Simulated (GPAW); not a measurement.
Records of electronic-structure calculations.

## STM contrast on a 3-layer slab of Cu(100)

The cell holds 3 atoms: 3 Cu. Its edges and angles: a = 2.553 Å, b = 2.553 Å, c = 21.610 Å, α = 90.0°, β = 90.0°, γ = 90.0°. Vacuum lies along c.

```xyz
3
Lattice="2.5527 0.0000 0.0000 0.0000 2.5527 0.0000 0.0000 0.0000 21.6100" Properties=species:S:1:pos:R:3
Cu    0.0000    0.0000    9.0000
Cu    1.2763    1.2763   10.8050
Cu    0.0000    0.0000   12.6100
```

```yaml
method: GPAW, PAW setups; slab in vacuum
program: GPAW 26.7.0
settings_of_one_run: mode pw, cutoff 400 eV, PBE, k mesh (12, 12), fermi-dirac smearing, smearing width 0.1 eV, nbands 140, dipole on, probe 6.8 Å, height 4 Å, STM (-0.5, 0.5) V
cost: 3 runs, 2.5 min in all on 1 thread of Intel Xeon Platinum 8259CL at 2.50GHz (Skylake/Cascade Lake), shared host (the runs of this entry)
notes: The images are of Tersoff-Hamann type: an s-wave tip, no tip-sample forces, heights closer than in a microscope. The slab is only 3.6 Å thick between its outer nuclei, so the values belong to this film more than to the surface of the bulk metal. The in-plane lattice was kept as typed, which isn’t the functional’s own and leaves some strain; spin-orbit coupling and temperature are left out.
work_function_both_faces: 4.62 eV
dipole_along_the_normal: -1.1e-5 e Å, near the numerical noise
corrugation_at_minus_0p5_v: 0.0201 Å as printed, 0.012 Å or less without short-wave noise
corrugation_at_0p5_v: 0.0167 Å as printed, 0.0075 Å or less without short-wave noise
```

At -0.5 V and 0.5 V GPAW's map carries short-wave noise, which can't be real at this height: without waves under 1.5 Å it spans 0.012 Å against 0.020 Å printed and 0.0075 Å against 0.017 Å printed. The reading below uses the filtered value, which may still be too high. In GPAW's constant-current maps the tip height varies by under 0.05 Å at every bias shown (0.012 Å at most), which is near the numerical ripple of the maps: an s-wave tip would see an almost flat surface. Negative sample bias images filled states, positive bias empty ones.

[Logs are printed without paths, hosts, clocks, repeated set-up lines and the standing remarks that a program may print on its own settings, such as how far it seeks lower states.]

[Hosts, paths, dates, database ids (printed as entryN), source tags and the programs' standing remarks are cut or masked in the printed files.]
